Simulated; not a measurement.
# Al(100) / 1 layer Pt(100) / Al(100): conductance against the span of the density's k-mesh

A convergence study of Al(100) / 1 layer Pt(100) / Al(100) over the span of the density's k-mesh.

Calculated with an electronic-structure code; plane-wave DFT, PBE, PAW files; ballistic transport by layer matching (Landauer), zero bias.

### 1. Set-up

The cell holds 10 atoms: 9 Al and 1 Pt. Cell: a = 2.862 Å, b = 2.862 Å, c = 20.056 Å, α = 90.0°, β = 90.0°, γ = 90.0°. It derives from Al and Pt. Regions: lead, 9 atoms (9 Al); films, 1 atom (1 Pt). The structure is stacked along c, and the current runs across the ab planes.

### 2. Rung 1

This rung of a ladder sets the span of the density's k-mesh to 8 Å, coarser than advised. Energies from -0.27 to 0.27 eV in steps of 0.036 eV cover the slope of the Fermi function at 300 K, so the program can form a conductance.

input.yaml

```yaml
crystal:
  lattice:
    - [2.862347037, 0.0, 0.0]
    - [0.0, 2.862347037, 0.0]
    - [0.0, 0.0, 20.0564325477]
  atoms:
    - { symbol: Al, position: [0.0, 0.0, 0.0504572534] }
    - { symbol: Al, position: [0.5, 0.5, 0.1513717603] }
    - { symbol: Al, position: [0.0, 0.0, 0.2522862672] }
    - { symbol: Al, position: [0.5, 0.5, 0.353200774] }
    - { symbol: Pt, position: [0.0, 0.0, 0.4495427466] }
    - { symbol: Al, position: [0.5, 0.5, 0.5458847191] }
    - { symbol: Al, position: [0.0, 0.0, 0.646799226] }
    - { symbol: Al, position: [0.5, 0.5, 0.7477137328] }
    - { symbol: Al, position: [0.0, 0.0, 0.8486282397] }
    - { symbol: Al, position: [0.5, 0.5, 0.9495427466] }
kpoints:
  mp_grid: { grid: [3, 3, 1] }
hamiltonian:
  xc: pbe
scf:
  occupations: { method: fermi_dirac, width: 0.1 }
output:
  transmission:
    leads: [[0, 1]]
    kmesh: [16, 16]
    e_range: [-0.27, 0.27]
    de: 0.036
```

Run with:

```bash
$ dft run input.yaml --threads 4 --pin off --max-ram 8192MiB --backend cpu --events-out ev --progress --plain --runs-dir out
```

Numbers of over 12 decimals in the logs are rounded to 6 here.

What it wrote:

```text
Engine: dft, x86_64-unknown-linux-gnu
Pseudopotentials: kind: paw
Pseudopotential: Al, paw, valence charge 3, recommended cutoff 420 eV (normal), Al.paw
Pseudopotential: Pt, paw, valence charge 18, recommended cutoff 420 eV (normal), Pt.paw
Functional definition: PBE
  parameter kappa = 0.804
  parameter beta = 0.066725
  exchange = pbe_x(kappa = kappa, mu = beta*pi^2/3)
  correlation = pbe_c(beta = beta)
Crystal: 10 atoms, lattice volume = 164.323 Å³
Basis set: ecut = 420 eV, 3223 PW (Γ)
Bands: 33, of which v1, the nominal top of the filled ones, is band 23 counted from 1 (22 counted from 0)
Symmetry: 16 space group operations
Space group: P4/mmm (ITA 123), of the structure as read, at distance tolerance 5.5e-5 Å
k-points: 3 of 9
Non-local potential: Al, projectors of the file, l = 0: 2, l = 1: 2, l = 2: 1
Non-local potential: Pt, projectors of the file, l = 0: 3, l = 1: 2, l = 2: 2, l = 3: 1
PAW form: soft (Blöchl's): semilocal exchange-correlation on the pseudo side does not see the compensation charge
PAW one-centre angular grid: Al, 110 points (default); XC on 64 Gauss nodes
PAW one-centre angular grid: Pt, 590 points (default); XC on 64 Gauss nodes
Initial density: superposition of atomic densities (neutral atoms: chi_scale 0, normalization atom), corrected by the library's trained network
Initial wavefunctions: pseudopotential atomic-orbital guess
Functional: x = pbe(κ = 0.804, μ = 0.219515), c = pbe(β = 0.066725)
SCF iter   1: F=—  HF=-17360.823402 eV  |F-HF|=—  |Δ(HF+E_count)|=         —  Δρ=5.41e-3  dr2=7.07e-1  ethr=1.77e-3  ⟨swp⟩=9.0  Hψ=556  notcnv=0
preconditioner: auto → Kerker (q_TF=auto, 2.199 Å⁻¹)  [metal: Δε(μ)=0.142 eV  Ē_g=6.895 eV  σ=0.100 eV  W_gap=0.32  n_scr=18 (ndim 8)  ℏωp=17.6 eV  f_vac=0.000  D(μ)=6.87/eV (n_scr^D=60)]
SCF iter   2: F=—  HF=-17360.804006 eV  |F-HF|=—  |Δ(HF+E_count)|=   1.94e-2  Δρ=3.02e-3  dr2=1.43e-1  ethr=1.57e-3  ⟨swp⟩=1.0  Hψ=123  notcnv=0
SCF iter   3: F=—  HF=-17360.797161 eV  |F-HF|=—  |Δ(HF+E_count)|=   6.85e-3  Δρ=1.11e-3  dr2=3.26e-3  ethr=3.17e-4  ⟨swp⟩=1.0  Hψ=90  notcnv=0  defer=1
SCF iter   4: F=—  HF=-17360.796605 eV  |F-HF|=—  |Δ(HF+E_count)|=   5.55e-4  Δρ=4.40e-4  dr2=9.67e-4  ethr=7.25e-6  ⟨swp⟩=2.7  Hψ=159  notcnv=0  defer=1
SCF iter   5: F=—  HF=-17360.796495 eV  |F-HF|=—  |Δ(HF+E_count)|=   1.10e-4  Δρ=9.49e-5  dr2=2.13e-5  ethr=2.15e-6  ⟨swp⟩=1.0  Hψ=90  notcnv=0  defer=1
SCF iter   6: F=—  HF=-17360.796504 eV  |F-HF|=—  |Δ(HF+E_count)|=   9.04e-6  Δρ=1.67e-5  dr2=1.54e-6  ethr=4.73e-8  ⟨swp⟩=2.3  Hψ=150  notcnv=0  defer=2
SCF iter   7: F=—  HF=-17360.796504 eV  |F-HF|=—  |Δ(HF+E_count)|=   2.65e-7  Δρ=3.05e-6  dr2=1.66e-7  ethr=3.41e-9  ⟨swp⟩=1.3  Hψ=115  notcnv=0  defer=2
SCF iter   8: F=-17360.796504 eV  HF=-17360.796504 eV  |F-HF|=2.68e-8  |Δ(HF+E_count)|=   1.17e-8  Δρ=1.10e-6  dr2=2.75e-8  ethr=2.22e-10  ⟨swp⟩=7.7  Hψ=332  notcnv=0
SCF 1 converged in 8 iterations: F = -17360.796504 eV  dr2 = 2.75e-8
  greatest PAW one-centre occupation: 1.000 electrons in one spin orbital (limit 2), on the Pt atom at site 4 (counted from 0), in its partial waves of l = 0
transmission: 127 of 1215 steps passed
transmission: 243 of 1215 steps passed
[...]
transmission: 1215 of 1215 steps passed
SCF converged after 8 iterations
Free energy (F): -17360.796504 eV
Harris-Foulkes:  -17360.796504 eV  (|F-HF|=2.68e-8)
Internal energy: -17360.573234 eV  (E = F + TS)
E sigma→0 (E₀):  -17360.684869 eV
Entropy (-TS):   -0.223270 eV (-22.327 meV/atom)
Fermi energy:    9.022537 eV
--- Per-component energies (eV) ---
  E_band       = -250.461189
  E_kinetic    = 844.435625
  E_local      = -9092.041766  (includes V_loc(G=0)·N_el)
  E_nonlocal   = 288.290082
  E_hartree    = 4296.833609
  E_xc         = -619.372884
  E_vxc        = -563.693689  (∫ρ·V_xc dr)
  E_paw        = -13659.483557  (= ΣΔE_a)
  E_vpaw       = -321.139298  (= ΣTr[D̂ρ^β])
  E_aug_tail   = 0.000183  (compensation charges beyond the density's cutoff)
  E_ewald      = 580.765473
  E_smearing   = -0.223270  (= −TS)
  E_closure    = 0.000000  (closes the sum)
  Σ components = -17360.796504   (vs F -17360.796504, Δ=0.00e0)
--- Band table (eV) ---
  k-point 0: bands = [... 19 lower, 8.7310, 11.3401, 12.3728, 14.6936, 14.8911, 15.0028, 15.0028, 15.2765, ... 6 higher]
  k-point 1: bands = [... 19 lower, 7.1148, 7.1380, 7.7759, 8.6176, 9.0601, 10.0234, 10.3925, 10.6518, ... 6 higher]
  k-point 2: bands = [... 19 lower, 8.2582, 8.5986, 8.9321, 9.0386, 9.2578, 9.5939, 9.7188, 10.2481, ... 6 higher]
--- Transmission ---
  basis      : 69 plane waves across, 27 finite elements along
  points     : 45, standing for a mesh of 16 x 16
  filling    : by the input's occupations and mesh, since the crystals that have channels conduct as metals do. If one of these is a semiconductor, that mesh has misplaced its level
  energies   : 16 from -0.270000 to 0.270000 eV about the Fermi level, 0.036000 eV apart; the leads are filled to 0.000000 eV, and channels, transmission and decay are at 0.018000 eV
  crystal 0  : Al1, at the sites [0, 1], period 2.0240 Å, over 18.22 Å; its Hamiltonian steps by up to 30.1 meV: too much for a lead, lay more layers or, if its atoms are ordered, name the step of that order
    offset         : up to 0.0000 Å between an atom of the period and one for which it stands
    filled         : the energies don't show the level at which it is neutral, so that its conductances can be far off (widen output.transmission.e_range or lay more layers, and without a second SCF fill by fermi_dirac at their temperature on more k-points)
    channels       : 1.535156e0 a spin
    conductance    : 1.4729e15 S/m² at 300 K; may be off by some 0.0 % by where its bands' edges are placed, 7.7 % from the k-mesh
  junction   : crystal 0 to crystal 0, -0.70 to 17.33 Å
    transmission   : 5.924832e-1 a spin
    conductance    : 5.7922e14 S/m² at 300 K (5.6074e14 on every other point, 5.7903e14 on every other energy)
    error estimate : 0.0 % from the energy spacing and 0.0 % from band edges of the leads and from resonances (wavevectors taken as independent; lower de), 12.4 % from the k-mesh, 14.7 % from the steps of its leads' Hamiltonians or their offsets (lay more layers)
    resistance     : 1.0477e-3 Ω µm² beyond half of each lead's own
```

Run time: 13 s. Hardware: 4 threads of AMD EPYC 7R43, shared host; peak memory 0.42 GiB.

The run finished; it serves as a test, and its numbers are not taken as the result.

### 3. Rung 2

This rung of a ladder sets the span of the density's k-mesh to 12 Å, coarser than advised.

input.yaml, as its differences from that of step 2:

```diff
@@ -17,3 +17,3 @@
 kpoints:
-  mp_grid: { grid: [3, 3, 1] }
+  mp_grid: { grid: [5, 5, 1] }
 hamiltonian:
```

What it wrote:

```text
[...]
Crystal: 10 atoms, lattice volume = 164.323 Å³
Basis set: ecut = 420 eV, 3223 PW (Γ)
Bands: 33, of which v1, the nominal top of the filled ones, is band 23 counted from 1 (22 counted from 0)
Symmetry: 16 space group operations
[...]
k-points: 6 of 25
[...]
SCF iter   1: F=—  HF=-17362.335648 eV  |F-HF|=—  |Δ(HF+E_count)|=         —  Δρ=2.80e-3  dr2=3.30e-2  ethr=1.77e-3  ⟨swp⟩=8.5  Hψ=1043  notcnv=0
[...]
SCF iter   7: F=-17362.330648 eV  HF=-17362.330648 eV  |F-HF|=5.04e-9  |Δ(HF+E_count)|=   1.59e-8  Δρ=2.02e-6  dr2=9.55e-9  ethr=2.22e-10  ⟨swp⟩=6.3  Hψ=598  notcnv=0
SCF 1 converged in 7 iterations: F = -17362.330648 eV  dr2 = 9.55e-9
[...]
transmission: 127 of 1215 steps passed
transmission: 243 of 1215 steps passed
[...]
transmission: 1215 of 1215 steps passed
SCF converged after 7 iterations
Free energy (F): -17362.330648 eV
[...]
Internal energy: -17362.218358 eV  (E = F + TS)
E sigma→0 (E₀):  -17362.274503 eV
Entropy (-TS):   -0.112291 eV (-11.229 meV/atom)
Fermi energy:    9.411898 eV
[...]
--- Band table (eV; the first three rows and the last of 6) ---
  k-point 0: bands = [... 19 lower, 8.7180, 11.3331, 12.3829, 14.6307, 14.8656, 14.9576, 14.9576, 15.2364, ... 6 higher]
  k-point 1: bands = [... 19 lower, 9.1757, 9.5629, 9.7403, 10.1793, 10.9429, 11.5725, 12.1476, 12.8998, ... 6 higher]
  k-point 2: bands = [... 19 lower, 7.2406, 7.2929, 7.4098, 7.6050, 8.4143, 9.5637, 10.0297, 11.1849, ... 6 higher]
  k-point 5: bands = [... 19 lower, 8.1906, 8.4163, 8.4454, 9.1188, 9.1444, 9.6049, 10.0703, 10.3305, ... 6 higher]
--- Transmission ---
  basis      : 69 plane waves across, 27 finite elements along
  points     : 45, standing for a mesh of 16 x 16
[...]
filled         : 33.7 meV over the level at which it is neutral
    channels       : 1.535156e0 a spin
[...]
slowest decay  : 0.0333 /Å at (0.5000, 0.4375)
  junction   : crystal 0 to crystal 0, -0.70 to 17.33 Å
    transmission   : 5.601000e-1 a spin
[...]
resistance     : 1.2117e-3 Ω µm² beyond half of each lead's own
```

The job ended after 13 s (4 threads; peak memory 0.49 GiB).

The run finished; it serves as a test, and its numbers are not taken as the result.

### 4. Rung 3

This rung of a ladder sets the span of the density's k-mesh to 18 Å.

input.yaml, as its differences from that of step 3:

```diff
@@ -17,3 +17,3 @@
 kpoints:
-  mp_grid: { grid: [5, 5, 1] }
+  mp_grid: { grid: [7, 7, 1] }
 hamiltonian:
```

What it wrote:

```text
[...]
Crystal: 10 atoms, lattice volume = 164.323 Å³
Basis set: ecut = 420 eV, 3223 PW (Γ)
Bands: 33, of which v1, the nominal top of the filled ones, is band 23 counted from 1 (22 counted from 0)
Symmetry: 16 space group operations
[...]
k-points: 10 of 49
[...]
SCF iter   1: F=—  HF=-17362.295106 eV  |F-HF|=—  |Δ(HF+E_count)|=         —  Δρ=2.44e-3  dr2=1.03e-1  ethr=1.77e-3  ⟨swp⟩=8.1  Hψ=1680  notcnv=0  defer=2
[...]
SCF iter   7: F=-17362.289028 eV  HF=-17362.289028 eV  |F-HF|=3.35e-8  |Δ(HF+E_count)|=   3.20e-9  Δρ=2.77e-6  dr2=3.76e-8  ethr=2.22e-10  ⟨swp⟩=6.5  Hψ=991  notcnv=0
SCF 1 converged in 7 iterations: F = -17362.289028 eV  dr2 = 3.76e-8
[...]
transmission: 127 of 1215 steps passed
transmission: 243 of 1215 steps passed
[...]
transmission: 1215 of 1215 steps passed
SCF converged after 7 iterations
Free energy (F): -17362.289028 eV
[...]
Internal energy: -17362.149037 eV  (E = F + TS)
E sigma→0 (E₀):  -17362.219032 eV
Entropy (-TS):   -0.139990 eV (-13.999 meV/atom)
Fermi energy:    9.311251 eV
[...]
--- Band table (eV; the first three rows and the last of 10) ---
  k-point 0: bands = [... 19 lower, 8.7167, 11.3409, 12.3749, 14.6494, 14.9071, 14.9734, 14.9734, 15.2802, ... 6 higher]
  k-point 1: bands = [... 19 lower, 9.0114, 10.9893, 11.2630, 11.7019, 11.8076, 12.4569, 12.6200, 13.0857, ... 6 higher]
  k-point 2: bands = [... 19 lower, 7.6072, 8.1200, 8.4848, 9.1438, 9.5207, 10.0106, 10.8688, 11.5150, ... 6 higher]
  k-point 9: bands = [... 19 lower, 8.3189, 8.4317, 8.6158, 8.9952, 9.0596, 9.4568, 9.8720, 10.1513, ... 6 higher]
--- Transmission ---
  basis      : 69 plane waves across, 27 finite elements along
  points     : 45, standing for a mesh of 16 x 16
[...]
filled         : 32.7 meV under the level at which it is neutral
    channels       : 1.503906e0 a spin
[...]
slowest decay  : 0.0272 /Å at (0.5000, 0.4375)
  junction   : crystal 0 to crystal 0, -0.70 to 17.33 Å
    transmission   : 5.226161e-1 a spin
[...]
resistance     : 1.2693e-3 Ω µm² beyond half of each lead's own
```

The job ended after 13 s (4 threads; peak memory 0.51 GiB; 48 s of CPU time).

This step gave:

* free energy: -17362.2890 eV
* energy at zero smearing: -17362.2190 eV
* Fermi energy: 9.311 eV
* cell area: 8.193 Å²
* step of the lead's potential: 25.3 meV
* ballistic conductance of the lead: 1.44e15 S/m²
* estimated errors of the lead's conductance: 0, 12, 0.3 % (band edges, k-mesh, distance from neutral)
* lead conductance per cell: 1.524 G₀
* conductance of the junction: 5.09e14 S/m²
* junction conductance per cell: 0.5387 G₀
* estimated errors of the junction's conductance: 0.1, 0, 18.1, 9.2, 1.4 % (energy step, band edges, k-mesh, leads' steps, distance from neutral)
* area resistance that the stack adds (contact term taken off, spin by spin): 1.269 fΩ m²

Per spin. Table of transmission, zone mean by energy, zero at the Fermi level:

```tsv
energy (eV)	transmission, zone mean
-0.270	0.576
-0.234	0.586
-0.198	0.576
-0.162	0.570
-0.126	0.550
-0.090	0.547
-0.054	0.540
-0.018	0.527
0.018	0.523
0.054	0.557
0.090	0.565
0.126	0.565
0.162	0.587
0.198	0.604
0.234	0.612
0.270	0.612
```

The lead's potential steps by 25 meV from period to period, which the log calls too much for a lead. The program estimates the junction's conductance to 18 % from the k-mesh, 1.4 % from the leads' distance from neutral and 9.2 % from their steps.

### 5. Rung 4

This rung of a ladder sets the span of the density's k-mesh to 27 Å.

input.yaml, as its differences from that of step 4:

```diff
@@ -17,3 +17,3 @@
 kpoints:
-  mp_grid: { grid: [7, 7, 1] }
+  mp_grid: { grid: [10, 10, 2] }
 hamiltonian:
```

What it wrote:

```text
[...]
Crystal: 10 atoms, lattice volume = 164.323 Å³
Basis set: ecut = 420 eV, 3223 PW (Γ)
Bands: 33, of which v1, the nominal top of the filled ones, is band 23 counted from 1 (22 counted from 0)
Symmetry: 16 space group operations
[...]
k-points: 42 of 200
[...]
--- Transmission ---
  basis      : 69 plane waves across, 27 finite elements along
  points     : 45, standing for a mesh of 16 x 16
[...]
filled         : 7.2 meV over the level at which it is neutral
    channels       : 1.535156e0 a spin
[...]
slowest decay  : 0.0318 /Å at (0.5000, 0.4375)
  junction   : crystal 0 to crystal 0, -0.70 to 17.33 Å
    transmission   : 5.559603e-1 a spin
[...]
resistance     : 1.2448e-3 Ω µm² beyond half of each lead's own
[key lines of the parts left out:]
SCF converged after 7 iterations
Free energy (F): -17362.240987 eV
Fermi energy:    9.370811 eV
```

Wall time 15 s (4 threads); peak memory 0.59 GiB.

This step gave:

```
free energy                                                                : -17362.2410 eV
energy at zero smearing                                                    : -17362.1759 eV
Fermi energy                                                               : 9.371 eV
step of the lead's potential                                               : 13.8 meV
ballistic conductance of the lead                                          : 1.45e15 S/m²
estimated errors of the lead's conductance                                 : 0, 12, 0.1 % (band edges, k-mesh, distance from neutral)
lead conductance per cell                                                  : 1.532 G₀
conductance of the junction                                                : 5.17e14 S/m²
junction conductance per cell                                              : 0.5465 G₀
estimated errors of the junction's conductance                             : 0, 0, 16.9, 4.7, 0.4 % (energy step, band edges, k-mesh, leads' steps, distance from neutral)
area resistance that the stack adds (contact term taken off, spin by spin) : 1.245 fΩ m²
```

The conductance of the junction is 5.2e14 S/m², 1.4 % over the 5.1e14 S/m² of the last finished run, within the error estimates, leads' steps apart, of 18 and 17 %.

[end of part 1 of 2]

[Logs are printed without paths, hosts, clocks, repeated set-up lines and the standing remarks that a program may print on its own settings, such as how far it seeks lower states.]

[Hosts, paths, dates, database ids (printed as entryN), source tags and the programs' standing remarks are cut or masked in the printed files.]
